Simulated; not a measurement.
# Calculated records

### λ, α²F and ρ(T) of Ag-Zn stack of (111) layers

The cell holds 2 atoms: 1 Ag and 1 Zn. Cell: a = 2.700 Å, b = 2.700 Å, c = 28.333 Å, α = 90.0°, β = 90.0°, γ = 120.0°. Vacuum lies along c.

```yaml
method: DFT PBEsol, scalar-relativistic, plane waves, PAW; PAW set soft_1
program: unnamed code
settings_of_one_run: cutoff 420 eV, 18×18×1 k-mesh, Methfessel-Paxton occupations, smearing width 0.2 eV, 24×24×1 scattering mesh, 6×6×1 q-mesh, PAW set soft 1
cost: 6 runs, 14 min in all on 4 threads of Arm Neoverse V1, shared host (the runs of this entry)
notes: Values taken over the cell’s volume include its vacuum. The program’s warnings: eigensolver not converged. The resistivity is not converged: the component that moves most changes by 24 % between the two finest meshes at 300 K. The structure is a hand-built model. In the run quoted no mode is imaginary at the wavevectors of the 6×6×1 mesh; another run of the session found or stopped at an imaginary mode. A coarser run stopped at an imaginary mode, so the soft modes hang on the meshes. Only scattering by harmonic phonons counts; impurities, grain boundaries and thermal expansion are left out. The structure was built by hand as an ordered model, and its stability against other phases was not tested.
run: PBEsol, q 6×6×1, k 18×18×1, scattering 24×24×1
coupling_constant_lambda: 0.536
log_mean_phonon_energy_omega_log: 6.30 meV
states_at_the_fermi_level: 0.311 states/eV/spin/cell
sheet_resistance_at_300_k: 106 Ω per square
change_between_its_two_finest_scattering_meshes: λ 5 %, resistivity at 300 K 24 %
time_of_that_run: 12 min
```

On the last rung that gave a resistivity at the base settings (q 6×6×1, k 18×18×1, scattering 24×24×1), Ag-Zn stack of (111) layers has λ = 0.54 and a phonon-limited sheet resistance of 106 Ω per square at 300 K. The coupling constant from the curve is λ = 0.54; modes below 4.78 meV give half.

[Logs are printed without paths, hosts, clocks, repeated set-up lines and the standing remarks that a program may print on its own settings, such as how far it seeks lower states.]

[Hosts, paths, dates, database ids (printed as entryN), source tags and the programs' standing remarks are cut or masked in the printed files.]
